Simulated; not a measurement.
# How settings change the result for random alloy of the zinc-blende GaP-InP line, x = 0.75 (64 atoms), part 2 of 2

One fixed geometry of random alloy of the zinc-blende GaP-InP line, x = 0.75 (64 atoms) is solved on a ladder of settings. A setting counts as converged where the r.m.s. difference of forces stays under 1 % of the r.m.s. force.

Kohn-Sham DFT, PBE, PAW (set soft_2), plane waves.

The cell: 8 Ga, 32 P and 24 In. The host structure and its lattice constant were typed by rule, without a check against the phase diagram. The Brillouin zone is sampled at Γ only, in a cell whose shortest periodic width is 12 Å.

So far, spacing of highest filled and lowest empty level: step 10 (what the reference run shows) 0.564.

## Step 11: Distances and neighbours

Bonds and neighbours are counted at the geometry of the runs.

Density 4.47 g/cm³, 24.99 Å³ an atom.

Pair distribution functions g(r), in bins of 0.2 Å:

| r (Å) | total | P-P | P-In | P-Ga | In-In | In-Ga | Ga-Ga |
| --- | --- | --- | --- | --- | --- | --- | --- |
| 2.40 | 0.66 | 0.00 | 1.23 | 1.62 | 0.00 | 0.00 | 0.00 |
| 2.60 | 5.55 | 0.00 | 11.20 | 10.80 | 0.00 | 0.00 | 0.00 |
| 2.80 | 0.00 | 0.00 | 0.00 | 0.00 | 0.00 | 0.00 | 0.00 |
| 3.00 | 0.00 | 0.00 | 0.00 | 0.00 | 0.00 | 0.00 | 0.00 |
| 3.20 | 0.00 | 0.00 | 0.00 | 0.00 | 0.00 | 0.00 | 0.00 |
| 3.40 | 0.00 | 0.00 | 0.00 | 0.00 | 0.00 | 0.00 | 0.00 |
| 3.60 | 0.00 | 0.00 | 0.00 | 0.00 | 0.00 | 0.00 | 0.00 |
| 3.80 | 0.00 | 0.00 | 0.00 | 0.00 | 0.00 | 0.00 | 0.00 |
| 4.00 | 0.60 | 1.20 | 0.00 | 0.00 | 1.33 | 1.00 | 1.20 |
| 4.20 | 6.40 | 12.76 | 0.00 | 0.00 | 12.35 | 13.70 | 10.50 |
| 4.40 | 0.00 | 0.00 | 0.00 | 0.00 | 0.00 | 0.00 | 0.00 |
| 4.60 | 0.00 | 0.00 | 0.00 | 0.00 | 0.00 | 0.00 | 0.00 |
| 4.80 | 4.97 | 0.00 | 9.89 | 10.05 | 0.00 | 0.00 | 0.00 |
| 5.00 | 0.12 | 0.00 | 0.27 | 0.10 | 0.00 | 0.00 | 0.00 |
| 5.20 | 0.00 | 0.00 | 0.00 | 0.00 | 0.00 | 0.00 | 0.00 |
| 5.40 | 0.00 | 0.00 | 0.00 | 0.00 | 0.00 | 0.00 | 0.00 |
| 5.60 | 0.00 | 0.00 | 0.00 | 0.00 | 0.00 | 0.00 | 0.00 |
| 5.80 | 1.69 | 3.31 | 0.00 | 0.00 | 3.49 | 3.39 | 3.50 |
| 6.00 | 0.05 | 0.18 | 0.00 | 0.00 | 0.00 | 0.09 | 0.00 |
| 6.20 | 0.02 | 0.00 | 0.04 | 0.00 | 0.00 | 0.00 | 0.00 |
| 6.40 | 2.92 | 0.00 | 5.84 | 5.86 | 0.00 | 0.00 | 0.00 |
| 6.60 | 0.00 | 0.00 | 0.00 | 0.00 | 0.00 | 0.00 | 0.00 |
| 6.80 | 0.00 | 0.00 | 0.00 | 0.00 | 0.00 | 0.00 | 0.00 |
| 7.00 | 0.02 | 0.05 | 0.00 | 0.00 | 0.04 | 0.07 | 0.00 |
| 7.20 | 4.63 | 9.24 | 0.00 | 0.00 | 9.33 | 8.97 | 10.09 |
| 7.40 | 0.00 | 0.00 | 0.00 | 0.00 | 0.00 | 0.00 | 0.00 |
| 7.60 | 2.76 | 0.00 | 5.52 | 5.51 | 0.00 | 0.00 | 0.00 |
| 7.80 | 0.00 | 0.00 | 0.00 | 0.00 | 0.00 | 0.00 | 0.00 |

Bonds by pair of elements; cutoffs follow the first minimum of g(r), held within bounds set by covalent radii, and pairs that aren't listed don't count as bonded:

```csv
pair A-B,cutoff (Å),bonds,mean length (Å),spread (Å),shortest (Å),B about A,A about B
P-In,2.98,96,2.53,0.027,2.44,3,4
P-Ga,2.98,32,2.54,0.026,2.49,1,4
```

How many atoms have how many bonded neighbours:

| element | mean | 4 |
| --- | --- | --- |
| Ga | 4 | 8 |
| In | 4 | 24 |
| P | 4 | 32 |

Bond angles, per cent of each kind in bins of 5°:

```csv
angle (°),P-In-P,In-P-In,Ga-P-In,P-Ga-P,Ga-P-Ga
105–110,70.8,66.0,76.3,77.1,90.0
110–115,29.2,34.0,23.7,22.9,10.0
```

Bond angles (no mean is given where the spread exceeds 20°):

| angle | count | mean (°) | spread (°) |
| --- | --- | --- | --- |
| P-In-P | 144 | 110 | 1 |
| In-P-In | 106 | 110 | 1 |
| Ga-P-In | 76 | 110 | 0.8 |
| P-Ga-P | 48 | 110 | 0.9 |
| Ga-P-Ga | 10 | 109 | 0.6 |

Rings of the network by King's shortest-path rule, up to 12 atoms, one path for each pair of neighbours; H, halogens, alkali and alkaline-earth atoms are left out, and the last column divides by all other atoms, bonded or not:

```
ring size (atoms)  rings  per network atom
                6    126              1.97
```

First main peaks of g(r), for some of the pairs, lie near 4.13 Å (P-P), 2.53 Å (P-In), 2.53 Å (P-Ga), 4.14 Å (In-In), 4.14 Å (In-Ga) and 4.12 Å (Ga-Ga). With the cutoffs above, all Ga atoms have 4, all In atoms have 4 and all P atoms have 4 bonded neighbours. The P-In-P angle averages 110° with a spread of 1.0°. All rings counted have 6 atoms.

A closer look about P24, which bears the longest force: 17 atoms, nearest first, numbered in the order of the input, with positions taken from that point.

| atom | x | y | z | distance (Å) | bonds | intrinsic-atomic-orbital charge (e) | Fx | Fy | Fz (eV/Å) |
| --- | --- | --- | --- | --- | --- | --- | --- | --- | --- |
| P24 | 0.00 | 0.00 | 0.00 | 0.00 | 4 | -0.24 | 1.18 | -0.07 | 1.11 |
| In23 | -1.41 | -1.40 | -1.41 | 2.44 | 4 | 0.29 | -0.47 | -0.50 | -0.40 |
| In5 | -1.44 | 1.48 | 1.49 | 2.55 | 4 | 0.29 | -0.11 | 0.13 | -0.50 |
| In33 | 1.48 | 1.49 | -1.46 | 2.56 | 4 | 0.29 | -0.03 | -0.05 | 0.29 |
| Ga51 | 1.48 | -1.48 | 1.49 | 2.57 | 4 | 0.09 | 0.07 | 0.31 | -0.12 |
| P30 | 0.04 | -2.89 | -2.89 | 4.09 | 4 | -0.19 | -0.14 | -1.26 | -0.05 |
| P28 | -2.90 | 0.03 | -2.91 | 4.11 | 4 | -0.18 | 0.15 | 1.13 | 0.05 |
| P22 | 0.02 | -2.89 | 2.93 | 4.11 | 4 | -0.23 | 0.88 | 0.32 | -0.44 |
| P18 | -2.90 | -2.92 | 0.00 | 4.12 | 4 | -0.24 | -0.54 | 1.05 | 0.69 |
| P20 | -2.88 | 0.03 | 2.95 | 4.12 | 4 | -0.18 | -1.49 | -0.13 | -0.03 |
| P50 | 2.96 | -2.89 | 0.02 | 4.14 | 4 | -0.18 | -1.41 | -0.05 | -0.08 |
| P6 | 0.01 | 2.95 | 2.92 | 4.15 | 4 | -0.30 | 0.32 | 0.22 | 0.30 |
| P60 | 2.95 | 0.04 | -2.92 | 4.15 | 4 | -0.29 | 0.10 | -0.21 | 0.23 |
| P14 | 0.04 | 2.95 | -2.93 | 4.16 | 4 | -0.19 | -1.30 | 0.16 | 0.01 |
| P2 | -2.92 | 2.97 | -0.04 | 4.16 | 4 | -0.18 | 0.40 | -0.27 | -0.97 |
| P34 | 2.97 | 2.94 | 0.03 | 4.18 | 4 | -0.29 | -0.28 | 0.07 | -0.38 |
| P52 | 3.00 | 0.04 | 2.93 | 4.19 | 4 | -0.24 | -1.03 | -0.68 | -0.56 |

The column of bonds counts only the pairs P-In within 2.98 Å, P-Ga within 2.98 Å; other neighbours, such as metal atoms beside each other in a compound, aren't counted, and periodic images can show an atom twice.

## Step 12: Outcome

* free energy per atom: -2950.0809 eV/atom
* density: 4.469 g/cm³
* pressure: 0.7986 GPa
* r.m.s. force component: 0.4703 eV/Å
* gap (highest filled to lowest empty level): 0.5644 eV
* wall time of the 7 DFT runs: 6 min

In words: No finished run tests a higher cutoff or a denser k-mesh on its own, so convergence there is open. Of the numerical variants, basis.xc_grid = 1 (0.018 %) and support functions medium (0.053 %) stay within 1 % of the reference; cutoff 200 eV (5.9 %) lies over 1 %. Among the changes of functional, dispersion, potentials or spin set against this reference, rPW86 exchange with PBE correlation+rVV10 moves the forces most, by 11 meV/Å r.m.s. (2.4 %). At 64 atoms the run with support functions medium takes roughly 9.6 times the time of plane waves (whose run also made extra analyses, so the like-for-like ratio is larger), in 18 SCF cycles against 8. Differences between support functions and plane waves include what basis error the plane-wave run still has.

The highest filled and lowest empty levels differ by 0.564 eV at Γ alone; the mesh holds the band edges only if they fold onto it, so the gap at this level can be narrower or closed, while semilocal functionals tend to narrow gaps against experiment. With the cutoffs above, all Ga atoms have 4, all In atoms have 4 and all P atoms have 4 bonded neighbours.

**Limits.** The geometry was built by rule, was displaced at random and isn't relaxed at this level: its force components are 0.47 eV/Å r.m.s.

Measured cost of this study's runs, whether or not they are used above (In3GaP4, 64 atoms, k-mesh 1×1×1), all on 4 threads of Arm Neoverse V2, shared host:

| run | level | cutoff | runs | wall time |
| --- | --- | --- | --- | --- |
| SCF and DOS | PBE | 420 eV | 2 | 21 to 24 s each |
| SCF and DOS | PBE, medium-accuracy support functions | 420 eV | 1 | 3.9 min |
| SCF and DOS | – | 420 eV | 1 | 33 s |
| SCF and DOS | revPBE | 420 eV | 1 | 23 s |
| SCF and DOS (altered settings) | PBE | 200 eV | 1 | 9.9 s |

[Logs are printed without paths, hosts, clocks, repeated set-up lines and the standing remarks that a program may print on its own settings, such as how far it seeks lower states.]

[Hosts, paths, dates, database ids (printed as entryN), source tags and the programs' standing remarks are cut or masked in the printed files.]
